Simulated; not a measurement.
# What went wrong? glassy Al2O3 (180 atoms)

Program: an electronic-structure code. The cell: 72 Al and 108 O.

input.yaml reads:

```yaml
crystal:
  lattice:
    - [12.5958, 0.0, 0.0]
    - [0.0, 12.5958, 0.0]
    - [0.0, 0.0, 12.5958]
  atoms:
    - { symbol: ALx, position: [0.09844, 0.35257, 0.8387] }
    - { symbol: Al, position: [0.63482, 0.66544, 0.25388] }
    - { symbol: Al, position: [0.86758, 0.36187, 0.7569] }
    - { symbol: Al, position: [0.92127, 0.41456, 0.98736] }
    - { symbol: Al, position: [0.47199, 0.66721, 0.40301] }
    - { symbol: Al, position: [0.22901, 0.5698, 0.77552] }
    - { symbol: Al, position: [0.94924, 0.81588, 0.67912] }
    - { symbol: Al, position: [0.31596, 0.52431, 0.01444] }
    - { symbol: Al, position: [0.53604, 0.65996, 0.96498] }
    - { symbol: Al, position: [0.82184, 0.52958, 0.31438] }
    - { symbol: Al, position: [0.21902, 0.123, 0.81561] }
    - { symbol: Al, position: [0.31332, 0.93582, 0.12234] }
    - { symbol: Al, position: [0.99822, 0.14109, 0.72606] }
    - { symbol: Al, position: [0.1506, 0.92797, 0.95966] }
    - { symbol: Al, position: [0.43311, 0.25217, 0.78411] }
    - { symbol: Al, position: [0.09677, 0.42427, 0.51597] }
    - { symbol: Al, position: [0.44478, 0.07908, 0.53462] }
    - { symbol: Al, position: [0.5131, 0.41166, 0.97793] }
    [... 156 atom lines left out ...]
    - { symbol: O, position: [0.20658, 0.89103, 0.39632] }
    - { symbol: O, position: [0.8942, 0.71165, 0.21624] }
    - { symbol: O, position: [0.4678, 0.84475, 0.19663] }
    - { symbol: O, position: [0.98504, 0.09097, 0.15403] }
    - { symbol: O, position: [0.00287, 0.9348, 0.99709] }
    - { symbol: O, position: [0.06912, 0.8403, 0.60198] }
kpoints:
  mp_grid: { grid: [1, 1, 1] }
hamiltonian:
  xc: pbe
scf:
  occupations: { method: fixed }
  max_iter: 50
output:
  forces: true
```

Started as:

```bash
$ dft run input.yaml --threads 4 --pin off --max-ram 8192MiB --backend cpu --events-out ev --progress --plain --runs-dir out
```

The program printed:

```text
Error: YAML parse error: error: line 7 column 17: `ALx` is not an element symbol (H … Og, case-exact)
 --> <input>:7:17
  |
5 |     - [0.0, 0.0, 12.5958]
6 |   atoms:
7 |     - { symbol: ALx, position: [0.09844, 0.35257, 0.8387] }
  |                 ^ `ALx` is not an element symbol (H … Og, case-exact)
8 |     - { symbol: Al, position: [0.63482, 0.66544, 0.25388] }
9 |     - { symbol: Al, position: [0.86758, 0.36187, 0.7569] }
  |
```

The job ended after 0.02 s (4 threads of Arm Neoverse V2, shared host; peak memory 0.036 GiB).

Q: Name the fault and the fix.

An unknown element: crystal.atoms[0].symbol = "ALx".

The fix is to type the element's symbol rightly.

The program refused it before any cycle.

[Logs are printed without paths, hosts, clocks, repeated set-up lines and the standing remarks that a program may print on its own settings, such as how far it seeks lower states.]

[Hosts, paths, dates, database ids (printed as entryN), source tags and the programs' standing remarks are cut or masked in the printed files.]
